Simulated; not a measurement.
**Grüneisen parameters and expansion of SnTe (Fm-3m)**

Which modes of SnTe drive its thermal expansion?

Method: DFT LDA, scalar-relativistic, plane waves, PAW; PAW set soft_1.

The database entry behind the starting cell differs from later determinations by our own check (about 0.3 % short), so it need not match the best structure at ambient conditions.

## 1. Set-up

Symmetry: Fm-3m, No. 225, cubic system. Conventional cell: a = 6.302 Å, b = 6.302 Å, c = 6.302 Å, α = 90.00°, β = 90.00°, γ = 90.00°. Nearest to Sn lie 6 Te at 3.15 Å. Nearest to Te lie 6 Sn at 3.15 Å. Farther neighbours and most contacts between anions are not listed.

## 2. A first coarse run

A cheap single point shows whether the cell is a metal or an insulator and how far it is from rest; that sets the k-mesh and the occupations of what follows.

input.yaml reads:

```yaml
crystal:
  lattice:
    - [0.0, 3.15085, 3.15085]
    - [3.15085, 0.0, 3.15085]
    - [3.15085, 3.15085, 0.0]
  atoms:
    - { symbol: Sn, position: [0.0, 0.0, 0.0] }
    - { symbol: Te, position: [0.5, 0.5, 0.5] }
kpoints:
  mp_grid: { grid: [6, 6, 6] }
hamiltonian:
  xc: lda
  pseudopotentials: { kind: paw, paw: { folder: soft_1 }, xc_functional: pbe }
scf:
  occupations: { method: gaussian, width: 0.1 }
  lower_state_search: "off"
output:
  forces: true
  stress: true
  eigenvalues: true
```

The run is started by

```console
$ dft run input.yaml --threads 8 --pin off --max-ram 16384MiB --backend cpu --events-out ev --progress --plain --runs-dir out
```

Numbers of over 12 decimals in the logs are rounded to 6 here.

The program printed:

```text
Engine: dft, aarch64-unknown-linux-gnu
Pseudopotentials: kind: paw
Pseudopotential: Sn, paw, valence charge 14, recommended cutoff 420 eV (normal), soft_1/Sn.paw
Pseudopotential: Te, paw, valence charge 16, recommended cutoff 420 eV (normal), soft_1/Te.paw
Functional definition: SPW92
  exchange = slater_x
  correlation = pw_c
Crystal: 2 atoms, lattice volume = 62.562 Å³
Basis set: ecut = 420 eV, 1243 PW (Γ)
Bands: 19, of which v1, the nominal top of the filled ones, is band 15 counted from 1 (14 counted from 0)
Symmetry: 48 space group operations
Space group: Fm-3m (ITA 225), of the structure as read, at distance tolerance 4.0e-5 Å
k-points: 16 of 216
Non-local potential: Sn, projectors of the file, l = 0: 2, l = 1: 2, l = 2: 2, l = 3: 1
Non-local potential: Te, projectors of the file, l = 0: 2, l = 1: 2, l = 2: 2, l = 3: 1
PAW form: soft (Blöchl's): semilocal exchange-correlation on the pseudo side does not see the compensation charge
PAW frozen core: Sn, regenerated for the run's functional, and the local potential with it (the file was generated under x = pbe(κ = 0.804, μ = 0.219515), c = pbe(β = 0.066725))
PAW frozen core: Te, regenerated for the run's functional, and the local potential with it (the file was generated under x = pbe(κ = 0.804, μ = 0.219515), c = pbe(β = 0.066725))
PAW one-centre angular grid: Sn, 590 points (default); XC on 64 Gauss nodes
PAW one-centre angular grid: Te, 590 points (default); XC on 64 Gauss nodes
Initial density: superposition of atomic densities (chi_scale 0.1, normalization cell, long waves kept (reshape's long-wave potential 0.00 eV rms))
Initial wavefunctions: pseudopotential atomic-orbital guess
Functional: x = slater, c = lda
SCF iter   1: F=—  HF=-12707.419399 eV  |F-HF|=—  |Δ(HF+E_count)|=         —  Δρ=1.04e-2  dr2=7.71e-2  ethr=3.10e-3  ⟨swp⟩=7.3  Hψ=1745  notcnv=0
preconditioner: auto → Kerker (q_TF=auto, 2.414 Å⁻¹)  [metal: Δε(μ)=0.094 eV  Ē_g=8.702 eV  σ=0.100 eV  W_gap=0.50  n_scr=14 (ndim 8)  ℏωp=14.8 eV  f_vac=0.000  D(μ)=0.33/eV (n_scr^D=0)]
SCF iter   2: F=—  HF=-12707.408619 eV  |F-HF|=—  |Δ(HF+E_count)|=   1.08e-2  Δρ=6.72e-3  dr2=3.51e-2  ethr=2.57e-4  ⟨swp⟩=1.2  Hψ=437  notcnv=0
SCF iter   3: F=—  HF=-12707.402818 eV  |F-HF|=—  |Δ(HF+E_count)|=   5.80e-3  Δρ=1.28e-3  dr2=1.48e-3  ethr=1.17e-4  ⟨swp⟩=2.2  Hψ=546  notcnv=0
SCF iter   4: F=—  HF=-12707.402907 eV  |F-HF|=—  |Δ(HF+E_count)|=   8.86e-5  Δρ=3.57e-4  dr2=1.26e-4  ethr=4.94e-6  ⟨swp⟩=1.6  Hψ=319  notcnv=0
SCF iter   5: F=—  HF=-12707.402936 eV  |F-HF|=—  |Δ(HF+E_count)|=   2.93e-5  Δρ=1.20e-4  dr2=1.31e-5  ethr=4.19e-7  ⟨swp⟩=2.2  Hψ=453  notcnv=0
SCF iter   6: F=—  HF=-12707.402929 eV  |F-HF|=—  |Δ(HF+E_count)|=   7.05e-6  Δρ=3.73e-5  dr2=1.08e-6  ethr=4.36e-8  ⟨swp⟩=2.0  Hψ=460  notcnv=0
SCF iter   7: F=-12707.402929 eV  HF=-12707.402929 eV  |F-HF|=1.93e-8  |Δ(HF+E_count)|=   2.00e-8  Δρ=7.47e-6  dr2=3.32e-8  ethr=3.33e-10  ⟨swp⟩=4.8  Hψ=1633  notcnv=0
SCF 1 converged in 7 iterations: F = -12707.402929 eV  dr2 = 3.32e-8
  greatest PAW one-centre occupation: 0.999 electrons in one spin orbital (limit 2), on the Te atom at site 1 (counted from 0), in its partial waves of l = 2
SCF converged after 7 iterations
Free energy (F): -12707.402929 eV
Harris-Foulkes:  -12707.402929 eV  (|F-HF|=1.93e-8)
Internal energy: -12707.401348 eV  (E = F + TS)
E sigma→0 (E₀):  -12707.402139 eV
Entropy (-TS):   -0.001581 eV (-0.791 meV/atom)
Fermi energy:    9.357435 eV
--- Per-component energies (eV) ---
  E_band       = -361.017430
  E_kinetic    = 340.949170
  E_local      = -2692.690743  (includes V_loc(G=0)·N_el)
  E_nonlocal   = 221.124548
  E_hartree    = 1337.614066
  E_xc         = -247.230486
  E_vxc        = -183.832627  (∫ρ·V_xc dr)
  E_paw        = -8742.781262  (= ΣΔE_a)
  E_vpaw       = -721.789107  (= ΣTr[D̂ρ^β])
  E_aug_tail   = 0.000352  (compensation charges beyond the density's cutoff)
  E_ewald      = -2925.490525
  E_core_change = 1.103533  (= ΣΔE_core)
  E_smearing   = -0.001581  (= −TS)
  E_closure    = -0.000000  (closes the sum)
  Σ components = -12707.402929   (vs F -12707.402929, Δ=0.00e0)
--- Forces (eV/Å), atoms counted from 1 ---
  atom   1  Sn    -0.00000000    -0.00000000    -0.00000000
  atom   2  Te     0.00000000    -0.00000000    -0.00000000
  max |Σ_I F_I| component: 3.14e-29 eV/Å
--- Stress (GPa, compression-positive) ---
       -1.509574       0.000000      -0.000000
        0.000000      -1.509574      -0.000000
        0.000000      -0.000000      -1.509574
  P = ⅓ Tr σ = -1.5096 GPa (-15.096 kbar)
--- Band table (eV; the first three rows and the last of 16) ---
  k-point 0: bands = [... 11 lower, 4.5082, 7.2456, 7.2456, 7.2456, 12.6486, 12.6486, 12.6486, 14.1959]
  k-point 1: bands = [... 11 lower, 3.4470, 7.2910, 7.2910, 7.9375, 11.6339, 11.6339, 11.6521, 14.1378]
  k-point 2: bands = [... 11 lower, 1.8092, 7.4532, 7.4532, 8.7041, 10.2966, 10.2966, 10.3094, 15.2210]
  k-point 15: bands = [... 11 lower, 2.0803, 4.1583, 5.0369, 7.4709, 11.4331, 12.8365, 14.6801, 14.9041]
```

Wall time 0.95 s (8 threads of Arm Neoverse V1, shared host); peak memory 0.33 GiB.

Reading the cycles: dr2 is the Hartree energy of the density residual (eV), the measure of convergence; HF is the Harris–Foulkes estimate of the energy, which meets the free energy F at convergence.

This step gave:

```yaml
pressure: -1.510 GPa
volume_per_atom: 31.28 Å³/atom
gap_on_the_k_mesh: 0.1056 eV
```

The start is under -1.5 GPa at this level and looks like an insulator or semiconductor on this mesh.

## 3. Finding the static equilibrium

Phonons are second derivatives about a minimum, so cell and atoms are relaxed first, inside the symmetry of the start.

input.yaml, the sections that differ from step 2:

```yaml
kpoints:
  mp_grid: { grid: [10, 10, 10] }
scf:
  occupations: { method: gaussian, width: 0.01 }
  lower_state_search: "off"
relax:
  adjacent_minimum: "off"
  f_tol: 0.005
  max_steps: 80
  cell: { stress_tol: 0.05 }
# crystal, hamiltonian, output: as in step 2
```

The program printed:

```text
[...]
Crystal: 2 atoms, lattice volume = 62.562 Å³
Basis set: ecut = 420 eV, 1243 PW (Γ)
Bands: 19, of which v1, the nominal top of the filled ones, is band 15 counted from 1 (14 counted from 0)
Symmetry: 48 space group operations
[...]
k-points: 47 of 1000
[...]
SCF iter   1: F=—  HF=-12707.416637 eV  |F-HF|=—  |Δ(HF+E_count)|=         —  Δρ=1.06e-2  dr2=7.94e-2  ethr=3.10e-3  ⟨swp⟩=7.5  Hψ=5309  notcnv=0
[...]
SCF iter   6: F=-12707.400880 eV  HF=-12707.400880 eV  |F-HF|=2.02e-8  |Δ(HF+E_count)|=   1.71e-7  Δρ=5.10e-6  dr2=1.23e-8  ethr=3.33e-10  ⟨swp⟩=6.6  Hψ=4552  notcnv=0
SCF 1 converged in 6 iterations: F = -12707.400880 eV  dr2 = 1.23e-8
[...]
relax step   1: F+E_penalty+E_count = -12707.40087974 eV  Δ(F+E_penalty+E_count) = +0.000e0 eV  max|allowed force component| = 2.005e-29 eV/Å  Δτ_max = 0.0000 Å  P = -1.497 GPa  Ω = 62.562 Å³  (6 SCF iters, dr2 threshold 1.00e-7 eV, accepted)
Crystal: 2 atoms, lattice volume = 59.871 Å³
Basis set: ecut = 420 eV, 1211 PW (Γ)
[...]
iter 1 solved again at ethr=5.54e-6 eV; its pass at ethr=3.10e-3 eV (dr2=1.66e-3 eV) is discarded
[...]
SCF iter   6: F=-12707.409257 eV  HF=-12707.409257 eV  |F-HF|=4.00e-11  |Δ(HF+E_count)|=   3.21e-9  Δρ=3.53e-7  dr2=6.73e-11  ethr=2.06e-11  ⟨swp⟩=2.1  Hψ=3179  notcnv=0
SCF 2 converged in 6 iterations: F = -12707.409257 eV  dr2 = 6.73e-11
relax step   2: F+E_penalty+E_count = -12707.40925671 eV  Δ(F+E_penalty+E_count) = -8.377e-3 eV  max|allowed force component| = 8.382e-30 eV/Å  Δτ_max = 0.0000 Å  P = +0.641 GPa  Ω = 59.871 Å³  energy of the carried Pulay correction = +4.559e-4 eV  (6 SCF iters, dr2 threshold 2.00e-7 eV, accepted)
Crystal: 2 atoms, lattice volume = 60.653 Å³
[...]
SCF iter   6: F=-12707.410579 eV  HF=-12707.410579 eV  |F-HF|=8.37e-11  |Δ(HF+E_count)|=  2.29e-10  Δρ=2.54e-7  dr2=9.63e-11  ethr=2.66e-12  ⟨swp⟩=1.0  Hψ=2700  notcnv=0
SCF 3 converged in 6 iterations: F = -12707.410579 eV  dr2 = 9.63e-11
relax step   3: F+E_penalty+E_count = -12707.41057932 eV  Δ(F+E_penalty+E_count) = -1.323e-3 eV  max|allowed force component| = 5.443e-29 eV/Å  Δτ_max = 0.0000 Å  P = -0.035 GPa  Ω = 60.653 Å³  energy of the carried Pulay correction = +3.200e-4 eV  (6 SCF iters, dr2 threshold 2.00e-7 eV, accepted)
[...]
SCF iter   1: F=—  HF=-12707.410271 eV  |F-HF|=—  |Δ(HF+E_count)|=         —  Δρ=3.01e-5  dr2=1.02e-7  ethr=3.78e-7  ⟨swp⟩=3.0  Hψ=7804  notcnv=0
eigensolver tolerance schedule: the retry pair's looser diagonalisation over-reported the residual by 1107.41 of it (diagonalisation noise at 0.16 of the residual, at the tolerance the schedule requests for it); recorded, not acted on — ethr = c·dr2/N_el stays at c = 1.0e-1
[...]
SCF iter   2: F=—  HF=-12707.410271 eV  |F-HF|=—  |Δ(HF+E_count)|=   4.07e-7  Δρ=1.33e-5  dr2=1.78e-8  ethr=3.41e-10  ⟨swp⟩=2.1  Hψ=1610  notcnv=0
[...]
SCF iter   6: F=-12707.410271 eV  HF=-12707.410271 eV  |F-HF|=0.00e0  |Δ(HF+E_count)|=    0.00e0  Δρ=7.60e-9  dr2=1.85e-14  ethr=1.00e-12  ⟨swp⟩=4.5  Hψ=3686  notcnv=0
SCF 4 converged in 6 iterations: F = -12707.410271 eV  dr2 = 1.85e-14
relax step   4: F+E_penalty+E_count = -12707.41027129 eV  Δ(F+E_penalty+E_count) = +3.080e-4 eV  max|allowed force component| = 4.917e-29 eV/Å  Δτ_max = 0.0000 Å  P = -0.036 GPa  Ω = 60.653 Å³  stress off target by 3.64e-2 GPa  SCF on the basis re-selected at this cell (its energy is not comparable with the rows above)  (6 SCF iters)
basis re-selected at this cell: Δ(F+E_penalty+E_count) = +3.080e-4 eV, ΔP = -0.002 GPa vs the last step (what re-selecting the basis moved, of the pressure what is left beyond the Pulay correction that the steps carried, after the strain that the cell walked since its last selection, with what the two solves' SCF thresholds leave and, on support functions, any second-order correction that the steps lacked; it is no m [...]
SCF converged after 6 iterations
Free energy (F): -12707.410271 eV
[...]
Internal energy: -12707.410271 eV  (E = F + TS)
E sigma→0 (E₀):  -12707.410271 eV
Fermi energy:    9.866454 eV
[...]
--- Stress (GPa, compression-positive) ---
       -0.036376      -0.000000      -0.000000
       -0.000000      -0.036376      -0.000000
       -0.000000      -0.000000      -0.036376
  P = ⅓ Tr σ = -0.0364 GPa (-0.364 kbar)
--- Band table (eV; the first three rows and the last of 47) ---
  k-point 0: bands = [... 11 lower, 5.1161, 7.6415, 7.6415, 7.6415, 13.1979, 13.1979, 13.1979, 14.6239]
  k-point 1: bands = [... 11 lower, 4.6008, 7.6567, 7.6567, 8.0124, 12.7221, 12.7221, 12.7401, 14.5285]
  k-point 2: bands = [... 11 lower, 3.5740, 7.7099, 7.7099, 8.6176, 11.8293, 11.8293, 11.8826, 14.6717]
  k-point 46: bands = [... 11 lower, 2.3554, 4.5791, 5.1374, 8.4824, 11.2619, 13.7288, 15.1598, 15.5438]
--- Relaxed structure (3 steps of the walk, 3 accepted, 1 SCFs on fresh bases) ---
  F+E_penalty+E_count = -12707.41027129 eV   max|allowed force component| = 4.917e-29 eV/Å   (the final SCF, on the basis selected at the relaxed cell)
  cell:  # Å, volume = 60.6529 Å³
    - [0, 3.118463, 3.118463]
    - [3.118463, 0, 3.118463]
    - [3.118463, 3.118463, 0]
  atoms:
    - { symbol: Sn, position: [0, 0, 0] }
    - { symbol: Te, position: [0.500000, 0.500000, 0.500000] }
```

Elapsed: 2.5 s, on 8 threads; peak memory 0.41 GiB.

Step by step:

| step | energy less that of the first step (eV) | largest force component (eV/Å) | pressure (GPa) | volume (Å³) |
| --- | --- | --- | --- | --- |
| 1 | 0.0000 | 0.0000 | -1.50 | 62.56 |
| 2 | -0.0084 | 0.0000 | 0.64 | 59.87 |
| 3 | -0.0097 | 0.0000 | -0.03 | 60.65 |
| 4* | -0.0094 | 0.0000 | -0.04 | 60.65 |

Relaxation steps marked * repeat the geometry before them on a plane-wave basis chosen anew for their cell, so energy and pressure can jump there.

Forces are held to the 48 operations that the run works with; a distortion that breaks them can't arise in this run.

| conventional cell, symmetrised | before | after | change |
| --- | --- | --- | --- |
| a (Å) | 6.302 | 6.237 | -1.0 % |
| b (Å) | 6.302 | 6.237 | -1.0 % |
| c (Å) | 6.302 | 6.237 | -1.0 % |
| volume (Å³/atom) | 31.28 | 30.33 | -3.1 % |

The relaxed structure:

```xyz
2
Lattice="0.0000 3.1185 3.1185 3.1185 0.0000 3.1185 3.1185 3.1185 0.0000" Properties=species:S:1:pos:R:3 pbc="T T T"
Sn    0.0000    0.0000    0.0000
Te    3.1185    3.1185    3.1185
```

Numbers from this step:

- pressure: -0.03638 GPa
- gap on the k-mesh: 0.1962 eV
- volume per atom: 30.33 Å³/atom

The relaxation ends with a pressure of -0.04 GPa.

## 4. Relaxing to small residual forces and stress

The thresholds are tightened for a last relaxation ahead of the phonons, and where mesh or smearing change with them the cell follows.

input.yaml, the sections that differ from step 3:

```yaml
crystal:
  lattice:
    - [0.0, 3.1184625024, 3.1184625024]
    - [3.1184625024, 0.0, 3.1184625024]
    - [3.1184625024, 3.1184625024, 0.0]
  atoms:
    - { symbol: Sn, position: [0.0, 0.0, 0.0] }
    - { symbol: Te, position: [0.5, 0.5, 0.5] }
kpoints:
  mp_grid: { grid: [12, 12, 12] }
relax:
  adjacent_minimum: "off"
  f_tol: 0.001
  max_steps: 60
  cell: { stress_tol: 0.01 }
# hamiltonian, scf, output: as in step 3
```

The program printed:

```text
[...]
Crystal: 2 atoms, lattice volume = 60.653 Å³
Basis set: ecut = 420 eV, 1243 PW (Γ)
Bands: 19, of which v1, the nominal top of the filled ones, is band 15 counted from 1 (14 counted from 0)
Symmetry: 48 space group operations
[...]
k-points: 72 of 1728
[...]
k-point 71: bands = [... 11 lower, 2.2951, 4.8490, 4.8490, 9.0360, 10.6562, 14.4889, 14.4889, 16.0013]
--- Relaxed structure (3 steps of the walk, 3 accepted, 1 SCFs on fresh bases) ---
[...]
cell:  # Å, volume = 60.6169 Å³
    - [0, 3.117845, 3.117845]
    - [3.117845, 0, 3.117845]
    - [3.117845, 3.117845, 0]
  atoms:
    - { symbol: Sn, position: [0, 0, 0] }
    - { symbol: Te, position: [0.5, 0.5, 0.5] }
[key lines of the parts left out:]
SCF converged after 9 iterations
Free energy (F): -12707.410450 eV
Fermi energy:    9.876848 eV
P = ⅓ Tr σ = -0.0001 GPa (-0.001 kbar)
```

Run time: 3.3 s. Hardware: 8 threads; peak memory 0.44 GiB; 22 s of CPU time.

Little changed from the start: no atom moved by 0.005 Å and no cell edge by 0.1 %.

This step gave:

```yaml
pressure: -5.84e-5 GPa
gap_on_the_k_mesh: 0.1982 eV
volume_per_atom: 30.31 Å³/atom
```

The residual pressure is -5.8e-5 GPa, small enough for phonons.

(Part 1 of 3 ends here.)

[Logs are printed without paths, hosts, clocks, repeated set-up lines and the standing remarks that a program may print on its own settings, such as how far it seeks lower states.]

[Hosts, paths, dates, database ids (printed as entryN), source tags and the programs' standing remarks are cut or masked in the printed files.]

[A step with changed settings may run another functional than the one named; its input shows which.]

[Of the runs on displaced cells, only some may be shown.]
